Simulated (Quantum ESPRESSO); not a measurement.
# Energy and gap at +3 % biaxial strain: Al2SeTe, 1 layer

How the rows were computed: Quantum ESPRESSO 7.5 driven by ASE, PBE, GBRV ultrasoft, ESM (bc1); atomic heights clamped; cell area 13.506 Å² at zero strain.

```tsv
strain (%)	energy (meV a cell)	gap on the mesh (eV)
−3	88.13	1.465
−1.5	21.14	1.590
0	0.00	1.702
+1.5	19.49	1.802
```

To predict: What are energy and gap at +3 %, and how stiff is the sheet?

**Worked estimate.** About zero, E'' = (21.14 + 19.49 − 2 × 0.00)/1.5² = 18.06 meV per %² and E' = (19.49 − 21.14)/3 = −0.55 meV per %. With E = A K ε², where K = (C11 + C22)/2 + C12 (C11 + C12 for a hexagonal sheet), K = 18.06 × 10/(2 × 13.506) × 16.02 = 107 N/m. The parabola gives E(+3 %) = 0.00 + 3 × (−0.55) + 4.5 × 18.06 = 79.6 meV. Continuing the last slope, the gap is 2 × 1.802 − 1.702 = 1.902 eV.

**Check.** E = 75.0 meV and the gap 1.709 eV. The parabola misses by +4.6 meV, too high, since bonds soften under tension. The gap's line misses by +0.193 eV: the gap is not linear in strain.

**Limits.** Clamped heights stiffen sheets with several planes. Semilocal gap, no spin-orbit coupling.

The run (Quantum ESPRESSO, whole script of 5 runs, PBE, Al2TeSe, k-mesh 12×12×1, cutoff 40 Ry) took 6.4 min on 2 MPI ranks of Arm Neoverse V1, shared host.

[Logs are printed without paths, hosts, clocks, repeated set-up lines and the standing remarks that a program may print on its own settings, such as how far it seeks lower states.]
